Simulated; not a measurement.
# Pt/AlN/Re: predicting the conductance of a thicker barrier

**Method.** Plane waves with PAW datasets, PBE. Interfaces are relaxed in a short slab (with D3(BJ) where the barrier is layered), set between ideal electrode layers that go on as semi-infinite leads, and the zero-bias conductance G at 300 K comes from T(E) on a typed mesh. The error is the largest of the program's estimates from energy step, mesh, the leads' potential steps and neutrality; its separate bound for narrow resonances between the energies solved isn't counted and can be far larger. The lower electrode is Pt (fcc 111), the upper Re (hcp 0001) and the barrier AlN (rock salt 111), on a net of side 2.807 Å; d is the distance between the electrodes' last planes.

Runs in hand:

```tsv
planes in the barrier	d (Å)	G (S/m²)	error (%)	lead step (meV)
5	8.92	3.14e13	33	11
7	11.28	3.99e12	44	11
9	13.64	9.70e11	44	11
11	16.00	1.44e11	53	11
```

Task: A further run has 13 planes, d = 18.36 Å. Fit G ∝ exp(−βd) to the rows shown and predict its conductance.

A: Take y = ln G: 31.08, 29.02, 27.60 and 25.69. The means are d = 12.46 Å and y = 28.35; Σ(Δd Δy) = −20.74 and Σ(Δd)² = 27.85, so the slope is −0.745 Å⁻¹ (β = 0.745 Å⁻¹). At d = 18.36 Å, y = 28.35 − 0.745 × 5.90 = 23.95, or G = 2.52e10 S/m².

**The withheld run.** The run gave 1.94e10 S/m², with an error estimate of 43 % and a lead step of 11 meV. The prediction is 1.3 times that, too high by 30 %. That lies within the runs' own error estimates, carried through the fit.

**Limits.** The interfaces are ideal, one cell wide, strained to a common net and relaxed from one registry with their symmetry kept. PBE's gaps are too small, so true decay constants are likely larger where the Fermi level lies deep in a gap. No spin-orbit coupling, phonons, disorder or image charges enter. The rows shown are chosen by tests on error estimates (under 100 to 120 %), lead steps (under 150 meV, though the program warns over 25), intact interfaces and, for fits, a steady trend in the rows shown; the data set holds 414 series of this kind, and not all pass.

Measured cost of this study's runs, whether or not they are used above (PBE, cutoff 420 eV), all on 4 threads of Arm Neoverse V1, shared host:

| run | formula | atoms | k-mesh | wall time |
| --- | --- | --- | --- | --- |
| cell relaxation | Pt | 3 | 18×18×5 | 10 s |
| cell relaxation | Re | 2 | 18×18×7 | 4.6 s |
| relaxation of atoms | Al5Re4Pt4N4 | 17 | 12×12×1 | 84 s |
| SCF and transmission | Al3Re11Pt8N2 | 24 | 12×12×1 | 4.3 min |
| SCF and transmission | Al4Re11Pt8N3 | 26 | 12×12×1 | 4.6 min |
| SCF and transmission | Al5Re11Pt8N4 | 28 | 12×12×1 | 4.9 min |
| SCF and transmission | Al6Re11Pt8N5 | 30 | 12×12×1 | 5.4 min |
| SCF and transmission | Al7Re11Pt8N6 | 32 | 12×12×1 | 5.7 min |

[Logs are printed without paths, hosts, clocks, repeated set-up lines and the standing remarks that a program may print on its own settings, such as how far it seeks lower states.]
